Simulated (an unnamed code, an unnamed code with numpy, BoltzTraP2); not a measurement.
# Carriers in NaTlI2 (invented, alpha-NaFeO2 type), part 3 of 3

Wanted: the gap, valleys, effective masses and constant-relaxation-time transport of NaTlI2 (invented, alpha-NaFeO2 type).

unnamed code; DFT LDA, scalar-relativistic, plane waves, PAW.

So far. Step 6 (Bands over the whole zone): On this path the gap is indirect, 2.31 eV, with the valence top at T and the conduction bottom at F. The least direct gap is 2.37 eV. Step 9 (Curvature at the band edges): The refined gap is 2.314 eV, 44 meV under the value on the ground-state mesh, which misses an extremum. Spin–orbit coupling is left out, and with these heavy atoms it can move the edges and change the masses.

## (10) Transport from the interpolated bands

Boltzmann transport with one relaxation time: doping only moves the chemical potential, and τ drops out of the Seebeck and Hall coefficients.

This step: DFT LDA, scalar-relativistic, plane waves, PAW (unnamed code with numpy post-processing).

This step gave:

| Quantity | Value |
| --- | --- |
| hole density-of-states mass at 300 K | 0.671 m_e, all valleys |
| electron density-of-states mass at 300 K | 1.22 m_e, all valleys; rough where light |
| gap used | 2.314 eV |

Rigid bands, constant relaxation time; rows that the mesh does not resolve are left out; y agrees with x. Transport, by row, the first 40 of 48 rows:

```csv
T (K),"doping (cm^-3, + holes)",mu - E_VBM (eV),S x (uV/K),S z (uV/K),sigma/tau x (1/(Ω m s)),sigma/tau z (1/(Ω m s)),kappa_e/tau x (W/(m K s)),kappa_e/tau z (W/(m K s)),S² sigma/tau x (W/(m K² s)),S² sigma/tau z (W/(m K² s)),"R_H, B along z (cm³/C)",Lorenz number (1e-8 V²/K²),conductivity mass (m_e),minority/majority carriers,mean S with tau ~ 1/DOS (uV/K)
300,-1.00e21,2.577,-41.6,-37.4,4.87e19,7.35e19,3.44e14,5.16e14,8.41e10,1.03e11,-0.00581,2.35,0.495,7.00e-46,-19
300,-3.00e20,2.437,-86.2,-80.5,1.56e19,2.56e19,1.03e14,1.68e14,1.15e11,1.66e11,-0.0178,2.2,0.447,5.30e-43,-52
300,-1.00e20,2.367,-149.9,-143.1,5.21e18,9.08e18,3.26e13,5.49e13,1.17e11,1.86e11,-0.0498,2.05,0.434,2.40e-41,-104.5
300,-3.00e19,2.319,-238.2,-232.1,1.56e18,2.79e18,9.38e12,1.59e13,8.87e10,1.50e11,-0.16,1.95,0.429,5.10e-40,-187.3
300,-1.00e19,2.285,-327.8,-322.1,5.22e17,9.35e17,3.07e12,5.21e12,5.60e10,9.70e10,-0.476,1.91,0.427,5.60e-39,-274.9
300,-3.00e18,2.252,-429.7,-424.2,1.56e17,2.81e17,9.15e11,1.55e12,2.89e10,5.06e10,-1.58,1.9,0.427,6.60e-38,-376
300,-1.00e18,2.224,-523.8,-518.4,5.22e16,9.37e16,3.05e11,5.16e11,1.43e10,2.52e10,-4.74,1.89,0.427,6.10e-37,-469.9
300,-1.00e17,2.164,-722,-716.6,5.22e15,9.38e15,3.04e10,5.16e10,2.72e9,4.81e9,-47.4,1.89,0.427,6.20e-35,-667.9
300,1.00e17,0.1273,645.4,629.5,2.85e15,8.74e15,1.65e10,4.43e10,1.19e9,3.46e9,63,1.79,0.586,6.10e-35,588
300,1.00e18,0.0672,447.5,431.5,2.85e16,8.72e16,1.66e11,4.44e11,5.71e9,1.62e10,6.3,1.79,0.586,6.00e-37,390.4
300,3.00e18,0.0375,354,338,8.56e16,2.60e17,5.00e11,1.34e12,1.07e10,2.98e10,2.1,1.8,0.588,6.40e-38,297.5
300,1.00e19,0.0019,254.1,238.1,2.86e17,8.55e17,1.70e12,4.50e12,1.85e10,4.85e10,0.63,1.85,0.592,4.80e-39,199.6
300,3.00e19,-0.0387,169.9,153.6,8.62e17,2.46e18,5.35e12,1.38e13,2.49e10,5.81e10,0.211,1.95,0.606,3.30e-40,119.4
300,1.00e20,-0.1082,96,79.3,2.89e18,7.27e18,1.95e13,4.56e13,2.66e10,4.57e10,0.0637,2.16,0.648,6.80e-42,52.6
300,3.00e20,-0.2201,54.3,37.3,8.59e18,1.68e19,6.17e13,1.16e14,2.54e10,2.34e10,0.0214,2.34,0.745,3.00e-44,16.1
300,1.00e21,-0.4014,50.1,25.9,2.59e19,3.19e19,2.14e14,2.54e14,6.52e10,2.15e10,0.00579,2.71,1.01,8.10e-48,-32.1
600,-1.00e21,2.566,-80,-73.1,4.74e19,7.08e19,6.14e14,9.09e14,3.04e11,3.79e11,-0.00583,2.15,0.511,1.10e-23,-38.7
600,-3.00e20,2.417,-149.8,-141.5,1.52e19,2.43e19,1.83e14,2.84e14,3.40e11,4.87e11,-0.0183,1.98,0.464,6.90e-22,-100.6
600,-1.00e20,2.33,-230.9,-221.9,5.12e18,8.49e18,5.94e13,9.38e13,2.73e11,4.18e11,-0.0528,1.89,0.451,1.10e-20,-175.8
600,-3.00e19,2.256,-329.1,-319.9,1.54e18,2.59e18,1.76e13,2.79e13,1.67e11,2.65e11,-0.173,1.85,0.447,1.50e-19,-271.2
600,-1.00e19,2.196,-422.1,-412.8,5.14e17,8.68e17,5.84e12,9.27e12,9.16e10,1.48e11,-0.517,1.84,0.446,1.50e-18,-363.3
600,-3.00e18,2.133,-525.2,-516,1.54e17,2.61e17,1.75e12,2.78e12,4.26e10,6.94e10,-1.72,1.84,0.445,1.70e-17,-466.2
600,-1.00e18,2.076,-619.7,-610.5,5.14e16,8.70e16,5.82e11,9.26e11,1.98e10,3.24e10,-5.15,1.83,0.445,1.50e-16,-560.6
600,-1.00e17,1.956,-818.1,-808.8,5.15e15,8.70e15,5.82e10,9.26e10,3.44e9,5.69e9,-51.5,1.83,0.445,1.50e-14,-758.9
600,1.00e17,0.3113,745.3,716.5,2.86e15,7.39e15,3.64e10,7.17e10,1.59e9,3.79e9,63.3,1.83,0.644,1.50e-14,673.5
600,1.00e18,0.1918,547.1,518.2,2.86e16,7.38e16,3.64e11,7.17e11,8.57e9,1.98e10,6.33,1.84,0.645,1.50e-16,475.3
600,3.00e18,0.1342,452.9,424,8.59e16,2.21e17,1.09e12,2.15e12,1.76e10,3.97e10,2.11,1.84,0.646,1.60e-17,381.2
600,1.00e19,0.069,350.8,321.7,2.86e17,7.28e17,3.68e12,7.18e12,3.52e10,7.54e10,0.634,1.86,0.65,1.40e-18,279.3
600,3.00e19,0.0041,260.7,231.2,8.59e17,2.12e18,1.13e13,2.16e13,5.84e10,1.14e11,0.211,1.91,0.66,1.30e-19,189.8
600,1.00e20,-0.0845,172.1,141.1,2.86e18,6.45e18,3.97e13,7.15e13,8.46e10,1.28e11,0.0635,2.07,0.695,7.20e-21,101.3
600,3.00e20,-0.2019,113.8,79.2,8.38e18,1.54e19,1.30e14,2.01e14,1.09e11,9.68e10,0.0209,2.38,0.788,2.50e-22,36.6
600,1.00e21,-0.3707,93.8,60.6,2.50e19,3.11e19,3.95e14,5.23e14,2.20e11,1.14e11,0.00544,2.7,1.04,2.80e-24,-20.3
900,-1.00e21,2.546,-112.7,-105.4,4.50e19,6.66e19,7.88e14,1.17e15,5.72e11,7.40e11,-0.00586,1.95,0.54,4.70e-16,-58.6
900,-3.00e20,2.382,-195,-185.7,1.45e19,2.26e19,2.42e14,3.66e14,5.52e11,7.81e11,-0.0187,1.83,0.491,1.30e-14,-137.4
900,-1.00e20,2.274,-282,-272.1,4.92e18,7.85e18,8.04e13,1.23e14,3.92e11,5.81e11,-0.055,1.78,0.478,1.60e-13,-221.6
900,-3.00e19,2.172,-382.9,-372.7,1.48e18,2.39e18,2.40e13,3.68e13,2.18e11,3.32e11,-0.182,1.76,0.473,1.90e-12,-321.2
900,-1.00e19,2.084,-476.7,-466.5,4.96e17,7.99e17,8.00e12,1.23e13,1.13e11,1.74e11,-0.543,1.75,0.472,1.80e-11,-414.6
900,-3.00e18,1.99,-580.1,-569.9,1.49e17,2.40e17,2.40e12,3.68e12,5.01e10,7.80e10,-1.81,1.75,0.472,2.00e-10,-517.9
900,-1.00e18,1.904,-674.7,-664.5,4.96e16,8.01e16,8.00e11,1.23e12,2.26e10,3.54e10,-5.43,1.75,0.471,1.80e-9,-612.4
900,-1.00e17,1.726,-873.1,-862.8,4.96e15,8.01e15,8.00e10,1.23e11,3.78e9,5.96e9,-54.3,1.75,0.471,1.80e-7,-810.8
```

Mean of the diagonal. Seebeck coefficient against p-type doping:

```csv
p-type doping (cm^-3),300 K (μV/K),600 K (μV/K),900 K (μV/K)
1.0e17,640,736,806
1.0e18,442,538,608
3.0e18,349,443,513
1.0e19,249,341,411
3.0e19,164,251,319
1.0e20,90.4,162,226
3.0e20,48.6,102,159
1.0e21,42.1,82.8,118
```

The density of states has structure finer than the step of the table below, so its rows give means over 0.1 eV, whole bins alone (the curve runs from -1.5 to 3.8 eV). Peaks (eV: height): -0.52: 3.11, 3.00: 4.16, 3.52: 4.44.

Table of density of states by energy, zero at the valence-band maximum; means over each step:

energy (eV), density of states (states/eV/cell) and a bar:
```
     -1.4       6.65 ##############################
     -1.3       5.62 #########################
     -1.2       3.74 #################
     -1.1       1.91 #########
     -1.0       1.63 #######
     -0.9       1.96 #########
     -0.8       2.42 ###########
     -0.7       2.71 ############
     -0.6       2.82 #############
     -0.5       2.81 #############
     -0.4       0.89 ####
     -0.3       0.44 ##
     -0.2       0.29 #
     -0.1       0.17 #
      0.0       0.04 
      0.1       0.00 
      0.2       0.00 
      0.3       0.00 
      0.4       0.00 
      0.5       0.00 
      0.6       0.00 
      0.7       0.00 
      0.8       0.00 
      0.9       0.00 
      1.0       0.00 
      1.1       0.00 
      1.2       0.00 
      1.3       0.00 
      1.4       0.00 
      1.5       0.00 
      1.6       0.00 
      1.7       0.00 
      1.8       0.00 
      1.9       0.00 
      2.0       0.00 
      2.1       0.00 
      2.2       0.00 
      2.3       0.06 
      2.4       0.40 ##
      2.5       0.68 ###
      2.6       0.93 ####
      2.7       1.23 ######
      2.8       1.69 ########
      2.9       2.90 #############
      3.0       3.78 #################
      3.1       2.83 #############
      3.2       2.36 ###########
      3.3       2.11 #########
      3.4       2.69 ############
      3.5       3.99 ##################
      3.6       3.44 ################
      3.7       3.37 ###############
```

Settings: bands on 18×18×18 points, 3241 star functions (5 a point), sums on 120×120×120; no shift of the gap.

The thermal density-of-states mass of electrons, 1.2 mₑ, agrees with 1.2 mₑ from the curvature and the valley count.

## (11) BoltzTraP2

BoltzTraP2 reads the same dense bands, as an independent check.

This step: DFT LDA, scalar-relativistic, plane waves, PAW; rigid bands, constant relaxation time (BoltzTraP2 26.3.1).

On the command line:

```sh
$ btp2 -vv -n 2 interpolate -m 5 -e -0.2 -E 0.2 boltztrap.boltztrap
$ btp2 -vv -n 2 integrate interpolation.bt2 250:800:250
```

Numbers of over 12 decimals in the logs are rounded to 6 here.

Output:

```text
[... loader messages cut ...]
INFO    │ successfully loaded a VASP calculation
INFO    │ Fermi energy: 0.237489
INFO    │ Number of independent second-order linear response tensors: 2
INFO    │ Nvalence (before BANDANA) = 56.0
INFO    │ BANDANA output
INFO    │ 22 0.069903 0.140566 True
INFO    │ 23 0.086572 0.146120 True
INFO    │ 24 0.096710 0.146370 True
INFO    │ 25 0.104826 0.154278 True
INFO    │ 26 0.126563 0.154278 True
INFO    │ 27 0.142758 0.194967 True
INFO    │ 28 0.280014 0.327336 True
INFO    │ 29 0.311668 0.353564 True
INFO    │ 30 0.335895 0.360244 True
INFO    │ 31 0.355482 0.414268 True
INFO    │ 32 0.393960 0.443704 True
INFO    │ 33 0.413810 0.478257 True
INFO    │ 34 0.429580 0.499571 True
INFO    │ Nvalence (after BANDANA chops off low and high lying bands) = 12.0
INFO    │ there are 580 irreducible k points in the input
INFO    │ 2900 irreducible k points have been requested
INFO    │ 12 unique rotations
INFO    │ 34800 total k points in the sphere
INFO    │ 3050 irreducible k points have been generated
INFO    │ the interpolation took 0.763 s
INFO    │ about to save the results to <dir>
INFO    │ saving the results took 0.163 s
INFO    │ successfully loaded a BT2 calculation
INFO    │ Fermi energy: 0.237489
INFO    │ sucessfully loaded interpolation.bt2
INFO    │ rebuilding the bands took 1.8 s
INFO    │ computing the DOS took 0.833 s
INFO    │ smoothing the DOS took 0.000751 s
INFO    │ Temperatures: [250. 500. 750.]
INFO    │ Fermi level from DFT: 0.237489
INFO    │ Refined Fermi level: 0.237359
INFO    │ Intrinsic chemical potential for each T: [0.23735877 0.23735877 0.23735877]
INFO    │ Chemical potentials: [0.09190209 0.09229789 0.09269369 0.09308949 0.09348529 0.09388109
INFO    │  ...
INFO    │ computing the FD moments took 0.261 s
INFO    │ trace output file: interpolation.trace
INFO    │ conductivity/seebeck output file: interpolation.condtens
INFO    │ Hall coefficient output file: interpolation.halltens
INFO    │ JSON output file: interpolation.btj
```

The job ended after 6.8 s (2 threads of Intel Xeon 6975P-C (Granite Rapids), shared host; peak memory 1.5 GiB; 9.3 s of CPU time).

Resolved: 1.6 or more steps of the interpolation mesh to the thermal or Fermi wavevector, and some 400 points in the thermal shell; interpolated between the rows of .condtens and .halltens to the stated doping; y agrees with x. Transport, by row:

```csv
T (K),"doping (cm^-3, + holes)",mu - E_VBM (eV),S x (uV/K),S z (uV/K),sigma/tau x (1/(Ω m s)),sigma/tau z (1/(Ω m s)),kappa_e/tau x (W/(m K s)),kappa_e/tau z (W/(m K s)),"R_H xyz, B along z (cm³/C)",resolved by the mesh
250,-1.00e21,2.578,-34.4,-32,4.88e19,7.39e19,2.92e14,4.37e14,-0.00578,yes
250,-3.00e20,2.439,-72.8,-67.8,1.56e19,2.57e19,8.81e13,1.45e14,-0.0176,yes
250,-1.00e20,2.371,-131.3,-125.7,5.23e18,9.14e18,2.78e13,4.71e13,-0.049,no
250,-3.00e19,2.326,-213.8,-210.6,1.57e18,2.79e18,8.08e12,1.36e13,-0.157,yes
250,-1.00e19,2.297,-300.3,-298.6,5.26e17,9.34e17,2.66e12,4.45e12,-0.461,yes
250,-1.00e18,2.244,-494.4,-493.8,5.30e16,9.37e16,2.64e11,4.40e11,-4.55,yes
250,1.00e18,0.0499,425.5,403.6,2.78e16,9.18e16,1.36e11,4.07e11,6.4,yes
250,1.00e19,-0.0062,233.6,214.3,2.82e17,8.85e17,1.41e12,4.08e12,0.636,yes
250,3.00e19,-0.0435,151.3,135,8.64e17,2.52e18,4.48e12,1.23e13,0.21,yes
250,1.00e20,-0.1104,81,68.2,2.92e18,7.39e18,1.66e13,3.97e13,0.0632,yes
250,3.00e20,-0.2213,44.1,31,8.62e18,1.68e19,5.16e13,9.91e13,0.0213,yes
250,1.00e21,-0.4055,42.3,19.9,2.59e19,3.18e19,1.77e14,2.11e14,0.00583,yes
500,-1.00e21,2.571,-67.9,-61.6,4.80e19,7.19e19,5.33e14,7.91e14,-0.00581,yes
500,-3.00e20,2.425,-130.9,-123.6,1.53e19,2.48e19,1.58e14,2.49e14,-0.0181,yes
500,-1.00e20,2.345,-208.3,-200.4,5.17e18,8.67e18,5.11e13,8.17e13,-0.0517,yes
500,-3.00e19,2.28,-304.4,-296.8,1.56e18,2.65e18,1.51e13,2.42e13,-0.169,yes
500,-1.00e19,2.229,-396.6,-389.2,5.20e17,8.86e17,5.00e12,8.02e12,-0.502,yes
500,-1.00e18,2.128,-593.8,-586.5,5.20e16,8.88e16,4.99e11,7.99e11,-5,yes
500,1.00e18,0.147,520.1,493.6,2.87e16,7.86e16,2.88e11,6.45e11,6.33,yes
500,1.00e19,0.0435,324.1,298.1,2.88e17,7.74e17,2.92e12,6.45e12,0.633,yes
500,3.00e19,-0.0131,234.6,209.1,8.66e17,2.24e18,9.01e12,1.93e13,0.211,yes
500,1.00e20,-0.0947,147.9,122.2,2.89e18,6.76e18,3.21e13,6.34e13,0.0634,yes
500,3.00e20,-0.2099,92.7,64.3,8.48e18,1.60e19,1.06e14,1.74e14,0.0211,yes
500,1.00e21,-0.3815,80.3,48.1,2.54e19,3.15e19,3.44e14,4.36e14,0.00557,yes
750,-1.00e21,2.557,-97.1,-89.9,4.64e19,6.88e19,7.13e14,1.06e15,-0.00584,yes
750,-3.00e20,2.401,-174.1,-165.3,1.49e19,2.35e19,2.16e14,3.29e14,-0.0185,yes
750,-1.00e20,2.304,-258.7,-249.4,5.04e18,8.16e18,7.10e13,1.09e14,-0.0539,yes
750,-3.00e19,2.216,-358.4,-349.1,1.52e18,2.48e18,2.12e13,3.27e13,-0.177,yes
750,-1.00e19,2.142,-451.9,-442.5,5.07e17,8.32e17,7.04e12,1.09e13,-0.53,yes
750,-1.00e18,1.992,-649.7,-640.4,5.08e16,8.34e16,7.02e11,1.09e12,-5.29,yes
750,1.00e18,0.2646,586,548.9,2.84e16,6.73e16,4.86e11,8.43e11,6.29,yes
750,1.00e19,0.1127,389.3,352.2,2.84e17,6.65e17,4.91e12,8.44e12,0.628,yes
750,3.00e19,0.035,298.4,261,8.51e17,1.94e18,1.49e13,2.53e13,0.209,yes
750,1.00e20,-0.0646,207.2,168.8,2.82e18,5.94e18,5.16e13,8.38e13,0.0626,yes
750,3.00e20,-0.1853,144.6,103.7,8.19e18,1.44e19,1.61e14,2.41e14,0.0205,yes
750,1.00e21,-0.3532,111.7,79.4,2.43e19,3.05e19,4.52e14,6.40e14,0.00523,yes
```

## (12) What came out

| Item | Value |
| --- | --- |
| gap | 2.314 eV, indirect |
| valence-band maximum | T |
| conduction-band minimum | F |
| electron masses (mₑ) | 0.253, 0.343, 2.11 |
| electron valleys | 3 |
| hole masses (mₑ) | 0.272, 1.02, 1.02 |
| Seebeck coefficient at 300 K, n-type 1e19 cm⁻³ (x, y, z) | -328, -328, -322 µV/K |
| Seebeck coefficient at 300 K, p-type 1e19 cm⁻³ (x, y, z) | 254, 254, 238 µV/K |

What this shows: NaTlI2 (invented, alpha-NaFeO2 type) has an indirect gap of 2.31 eV at this level, from T to F, with conductivity masses of 0.41 mₑ (from the curvature) for electrons and 0.53 mₑ for holes. The conduction valley is strongly anisotropic: its heaviest mass is 8.3 times its lightest. A second conduction valley lies only 0.059 eV higher, within a few kT at 300 K, so it holds a share of the electrons that grows with its mass, and the mass of the lowest valley alone does not describe them. At 1e20 cm⁻³ and 300 K the power factor over τ is larger for electrons, by a factor of 4.2; equal relaxation times are assumed, which favours heavy bands. Between 1e17 and 1e18 cm⁻³ the Seebeck coefficient of holes falls by 198 µV/K, the (k/e) ln 10 = 198 µV/K a decade of a non-degenerate gas. Semilocal functionals usually give gaps that are too small, and light masses that are too light along with them. Spin–orbit coupling is left out, which can shift and split bands of the heavier elements. The structure was built on a prototype and is not known to exist; its stability against other structures was not tested.

[Launcher and loader lines and one remark on files are left out of these logs.]

[Logs are printed without paths, hosts, clocks, repeated set-up lines and the standing remarks that a program may print on its own settings, such as how far it seeks lower states.]

[Hosts, paths, dates, database ids (printed as entryN), source tags and the programs' standing remarks are cut or masked in the printed files.]
